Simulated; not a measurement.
# What other settings do to the phonons of CdF2 monolayer (1T), part 2 of 2

Which inputs matter for the phonons of CdF2 monolayer (1T), and which break the run?

DFT LDA, scalar-relativistic, plane waves, PAW; PAW set soft_1.

So far, highest frequency on the path or at a solved wavevector (cm⁻¹): step 3 (phonons on a q mesh) 396.

### Step 5. Test: coarser exchange-correlation grid

The change under test: coarser exchange-correlation grid. A coarse grid for exchange and correlation breaks translation symmetry slightly, which shows in the acoustic modes. Against the base run the input also has a 2×2×1 q mesh and its own field response in place of the typed tensors.

This step: DFT LDA, scalar-relativistic, plane waves, PAW; PAW set soft_1.

Contents of input.yaml:

```yaml
crystal:
  lattice:
    - [3.4401914219, 0.0, 0.0]
    - [-1.7200957109, 2.9792931652, 0.0]
    - [0.0, 0.0, 27.6]
  atoms:
    - { symbol: Cd, position: [0.0, 0.0, 0.3623188406] }
    - { symbol: F, position: [0.3333333333, 0.6666666667, 0.3975732755] }
    - { symbol: F, position: [0.6666666667, 0.3333333333, 0.3270644057] }
  periodic: [true, true, false]
kpoints:
  mp_grid: { grid: [12, 12, 1] }
hamiltonian:
  xc: lda
  pseudopotentials: { kind: paw, paw: { folder: soft_1 }, xc_functional: pbe }
scf:
  occupations: { method: fixed }
output:
  eigenvalues: true
phonons:
  method: dfpt
  dielectric: true
  qmesh: [2, 2, 1]
  temperatures: { t_max: 1000, t_step: 50 }
  qpath:
    path:
      - [0.0, 0.0, 0.0]
      - [0.5, 0.0, 0.0]
      - [0.33333333, 0.33333333, 0.0]
      - [0.0, 0.0, 0.0]
    npoints: 10
  isolated: true
basis:
  xc_grid: 1
```

Command:

```sh
> dft run input.yaml --threads 4 --pin off --max-ram 16384MiB --backend cpu --events-out ev --progress --plain --runs-dir out
```

Numbers of over 12 decimals in the logs are rounded to 6 here.

Output:

```text
[...]
Crystal: 3 atoms, lattice volume = 282.882 Å³
Basis set: ecut = 420 eV, 5529 PW (Γ)
Bands: 21, of which v1, the nominal top of the filled ones, is band 17 counted from 1 (16 counted from 0)
Symmetry: 12 space group operations
k-points: 74 of 144 (irreducible under 1 space group operation, time reversal used)
[...]
SCF iter   1: F=—  HF=-9707.372589 eV  |F-HF|=—  |Δ(HF+E_count)|=         —  Δρ=4.01e-2  dr2=4.58e0  ethr=3.10e-3  ⟨swp⟩=7.0  Hψ=7756  notcnv=0  defer=123
[...]
SCF iter  10: F=-9705.915666 eV  HF=-9705.915666 eV  |F-HF|=1.46e-11  |Δ(HF+E_count)|=  6.18e-11  Δρ=1.32e-8  dr2=2.68e-13  ethr=1.00e-12  ⟨swp⟩=19.7  Hψ=13920  notcnv=0
SCF 1 converged in 10 iterations: F = -9705.915666 eV  dr2 = 2.68e-13
[...]
SCF converged after 10 iterations
Free energy (F): -9705.915666 eV
[...]
Internal energy: -9705.915666 eV  (E = F + TS)
E sigma→0 (E₀):  -9705.915666 eV
Fermi energy:    -8.879418 eV
[...]
--- Band table (eV; the first three rows and the last of 74) ---
  k-point 0: bands = [... 13 lower, -10.4891, -10.1348, -8.8794, -8.8794, -5.0793, -1.7595 (-1.7595°), -0.0675, 0.1479]
  k-point 1: bands = [... 13 lower, -10.3834, -10.0942, -8.9978, -8.9046, -4.8662, -1.6086 (-1.6086°), 0.0438, 0.2698]
  k-point 2: bands = [... 13 lower, -10.3898, -9.9985, -9.2910, -8.9570, -4.2858, -1.1925 (-1.1925°), 0.3748, 0.6324]
  k-point 73: bands = [... 13 lower, -11.3170, -10.3455, -9.3777, -8.9535, -1.2076, 0.3765, 1.5896, 3.0317]
  ° read free of the cell's end (the report's vacuum.weakly_bound_levels)
[...]
ASR residual: 3.149e-2 → 0.000e0 eV/Å²; symmetrization residual: 8.816e-4 eV/Å²
[...]
ASR residual per site (eV/Å²): 1.34e-2 3.15e-2 5.71e-3
  Γ frequencies (cm⁻¹): 0.00 0.00 0.00 257.44 257.44 294.99 294.99 310.17 324.77
  ε∞ (high-frequency dielectric tensor):
        1.274145    -0.000000     0.000000
       -0.000000     1.274145     0.000000
        0.000000     0.000000     1.085255
[...]
0.602116    -0.000000     0.000000
       -0.000000     0.602116     0.000000
        0.000000     0.000000     0.187250
[...]
Born effective charges Z* (e; rows j = field, columns β = displacement):
    site 0:
         2.54721   -0.00000    0.00000
        -0.00000    2.54721    0.00000
         0.00000    0.00000    0.71511
    site 1:
        -1.27361    0.00000   -0.00000
         0.00000   -1.27361   -0.00000
        -0.00000   -0.00000   -0.35755
    site 2:
        -1.27361    0.00000   -0.00000
         0.00000   -1.27361   -0.00000
        -0.00000   -0.00000   -0.35755
  Z* charge neutrality: 1.015e-4 e pre-enforcement
[...]
optical modes at Γ without the LO–TO term, one row a degenerate level:
      ω (cm⁻¹)  modes    IR ((D/Å)²/amu)
        257.44      2             0.0000
        294.99      2            10.5423
        310.17      1             0.0000
        324.77      1             0.4154
--- Phonons (arbitrary-q DFPT): 2 irreducible q on the 2×2×1 mesh ---
[...]
interpolated dispersion: 31 rows × 9 modes
[...]
zero-point energy: 0.127214 eV/cell   skipped modes (ω ≤ 0): 23, of them read as no rigid motion or as one in doubt: 20 (3.719e-1 modes/cell left out, lowest -25.09 cm⁻¹)   left out of the sums: 4.20e-2 of the cell's modes: C_V's classical limit lies that fraction below 3 k_B per atom; for a crystal, a wire or a layer, F and S can be off by more, and a phonons.interpolated_qmesh denser along its periods is the remedy for the sampling
```

It took 2.5 min on 4 threads of Arm Neoverse V1, shared host; peak memory 1.7 GiB.

This step gave:

| Property | Result |
| --- | --- |
| sum-rule residual before enforcement | 0.03149 eV/Å² |
| miss of the charge sum rule | 1.02e-4 e |
| lowest frequency on the path | -25.19 cm⁻¹ |
| highest frequency on the path or at a solved wavevector | 388.6 cm⁻¹ |
| lowest mode on the q mesh (acoustic modes at Γ apart) | 47.17 cm⁻¹ |

Frequencies (cm⁻¹) solved at each irreducible wavevector; negative means imaginary. Frequencies by wavevector, by row:

```csv
q in reciprocal lattice units,star,mode 1,mode 2,mode 3,mode 4,mode 5,mode 6,mode 7,mode 8,mode 9
0 0 0,1,0,0,0,257.4,257.4,295,295,310.2,324.8
0 -0.5 0,3,47.2,93.2,159,220.1,240.9,283.4,340.2,341,388.6
```

Without the LO-TO term. Patterns of degenerate modes are one choice out of their space. The modes at Γ (shares of kinetic energy by element, %):

```csv
mode,frequency (cm⁻¹),symmetry,Cd %,F %
1,0.0,acoustic,75,25
2,0.0,acoustic,75,25
3,0.0,acoustic,75,25
4,257.4,Eg,0,100
5,257.4,Eg,0,100
6,295.0,Eu,25,75
7,295.0,Eu,25,75
8,310.2,A1g,0,100
9,324.8,A2u,25,75
```

With coarser exchange-correlation grid the modes at Γ move by less than 0.1 cm⁻¹.

### Step 6. Test: listed wavevectors

The change under test: listed wavevectors. Wavevectors can be solved one by one, with no interpolation. Against the base run the input also has no typed dielectric and Born tensors.

input.yaml, the sections that differ from step 5:

```yaml
phonons:
  method: dfpt
  qpoints: [[0.5, 0, 0], [0.5, 0.5, 0], [0.25, 0, 0]]
# crystal, kpoints, hamiltonian, scf, output: as in step 5
# basis: removed
```

Output:

```text
[...]
Crystal: 3 atoms, lattice volume = 282.882 Å³
Basis set: ecut = 420 eV, 5529 PW (Γ), exchange–correlation on 48×48×384 points (8 copies of the dense FFT grid, shifted against one another)
Bands: 21, of which v1, the nominal top of the filled ones, is band 17 counted from 1 (16 counted from 0)
Symmetry: 12 space group operations
k-points: 19 of 144 (irreducible under 6 space group operations, time reversal used)
[...]
SCF iter   1: F=—  HF=-9707.372596 eV  |F-HF|=—  |Δ(HF+E_count)|=         —  Δρ=4.01e-2  dr2=4.58e0  ethr=3.10e-3  ⟨swp⟩=7.0  Hψ=1961  notcnv=0  defer=31
[...]
SCF iter  10: F=-9705.915559 eV  HF=-9705.915559 eV  |F-HF|=1.27e-11  |Δ(HF+E_count)|=  1.26e-10  Δρ=2.51e-8  dr2=1.47e-12  ethr=1.00e-12  ⟨swp⟩=17.7  Hψ=3771  notcnv=0
SCF 1 converged in 10 iterations: F = -9705.915559 eV  dr2 = 1.47e-12
[...]
SCF converged after 10 iterations
Free energy (F): -9705.915559 eV
[...]
Internal energy: -9705.915559 eV  (E = F + TS)
E sigma→0 (E₀):  -9705.915559 eV
Fermi energy:    -8.879472 eV
[...]
--- Band table (eV; the first three rows and the last of 19) ---
  k-point 0: bands = [... 13 lower, -10.4892, -10.1348, -8.8795, -8.8795, -5.0794, -1.7604 (-1.7604°), -0.0480, 0.1883]
  k-point 1: bands = [... 13 lower, -10.3834, -10.0942, -8.9978, -8.9046, -4.8664, -1.6095 (-1.6095°), 0.0627, 0.3105]
  k-point 2: bands = [... 13 lower, -10.3899, -9.9985, -9.2911, -8.9570, -4.2859, -1.1934 (-1.1934°), 0.3919, 0.6741]
  k-point 18: bands = [... 13 lower, -10.9779, -10.8678, -9.3274, -9.3274, -0.7451, 2.0526, 2.2500, 2.2500]
  ° read free of the cell's end (the report's vacuum.weakly_bound_levels)
[...]
ASR residual: 7.229e-5 → 0.000e0 eV/Å²; symmetrization residual: 1.669e-5 eV/Å²
[...]
ASR residual per site (eV/Å²): 2.95e-5 7.19e-5 7.23e-5
  Γ frequencies (cm⁻¹): 0.00 0.00 0.00 257.44 257.44 294.99 294.99 310.16 324.77
  non-analytic LO–TO correction: not included (Born effective charges unavailable; polar crystals: no LO–TO splitting at Γ)
--- Phonons (arbitrary-q DFPT): 3 explicit q-points ---
  q = [0.5, 0, 0] (6 solved perturbations in 351 linear systems a pass and spin channel, the states on 74 of 144 k-point pairs; hermiticity 3.10e-6, symmetrization 9.74e-7, taken by the last average 1.31e-7): 47.16 93.17 159.01 220.08 240.90 283.42 340.25 341.03 388.56
[...]
```

Run time: 3.8 min. Hardware: 4 threads; peak memory 1.9 GiB.

Numbers from this step:

| Quantity | Value |
| --- | --- |
| sum-rule residual before enforcement | 7.23e-5 eV/Å² |

Frequencies (cm⁻¹) solved at each listed wavevector; negative means imaginary. Points related by symmetry give equal rows. Frequencies by wavevector, by row:

```csv
q in reciprocal lattice units,mode 1,mode 2,mode 3,mode 4,mode 5,mode 6,mode 7,mode 8,mode 9
0.5 0 0,47.2,93.2,159,220.1,240.9,283.4,340.2,341,388.6
0.5 0.5 0,47.2,93.2,159,220.1,240.9,283.4,340.2,341,388.6
0.25 0 0,25.5,64.3,112.2,234.7,265.4,284.9,316.6,323.1,395.2
```

Without the LO-TO term. Patterns of degenerate modes are one choice out of their space. Modes at Γ, with each element's share of the kinetic energy:

```csv
mode,frequency (cm⁻¹),symmetry,Cd %,F %
1,0.0,acoustic,75,25
2,0.0,acoustic,75,25
3,0.0,acoustic,75,25
4,257.4,Eg,0,100
5,257.4,Eg,0,100
6,295.0,Eu,25,75
7,295.0,Eu,25,75
8,310.2,A1g,0,100
9,324.8,A2u,25,75
```

Solved one by one, the lowest modes are 47.2 cm⁻¹ at q = (0.5, 0, 0), 47.2 cm⁻¹ at q = (0.5, 0.5, 0) and 25.5 cm⁻¹ at q = (0.25, 0, 0).

### Step 7. Summary of results

* highest optical mode at the zone centre (no LO-TO term), base: 325 cm⁻¹
* lowest optical zone-centre mode, base: 257 cm⁻¹
* highest optical mode at the zone centre (no LO-TO term), coarser exchange-correlation grid: 325 cm⁻¹
* lowest optical zone-centre mode, coarser exchange-correlation grid: 257 cm⁻¹
* highest optical mode at the zone centre (no LO-TO term), listed wavevectors: 325 cm⁻¹
* lowest optical zone-centre mode, listed wavevectors: 257 cm⁻¹

In words: With a supercell key the run was refused at the start: a supercell asked of linear response. With coarser exchange-correlation grid the modes at Γ move by less than 0.1 cm⁻¹. Solved one by one, the lowest modes are 47.2 cm⁻¹ at q = (0.5, 0, 0), 47.2 cm⁻¹ at q = (0.5, 0.5, 0) and 25.5 cm⁻¹ at q = (0.25, 0, 0). In a sheet or slab the interpolated bending branch near Γ is rough, since the rotational sum rule isn't imposed. Dielectric tensors refer to the cell with its vacuum. The PAW files were made for PBE and serve the other functionals too. The starting cell was built on a prototype and not taken from a measurement. These are harmonic frequencies at zero temperature: anharmonic shifts, linewidths and thermal expansion are left out.

[Logs are printed without paths, hosts, clocks, repeated set-up lines and the standing remarks that a program may print on its own settings, such as how far it seeks lower states.]

[Hosts, paths, dates, database ids (printed as entryN), source tags and the programs' standing remarks are cut or masked in the printed files.]
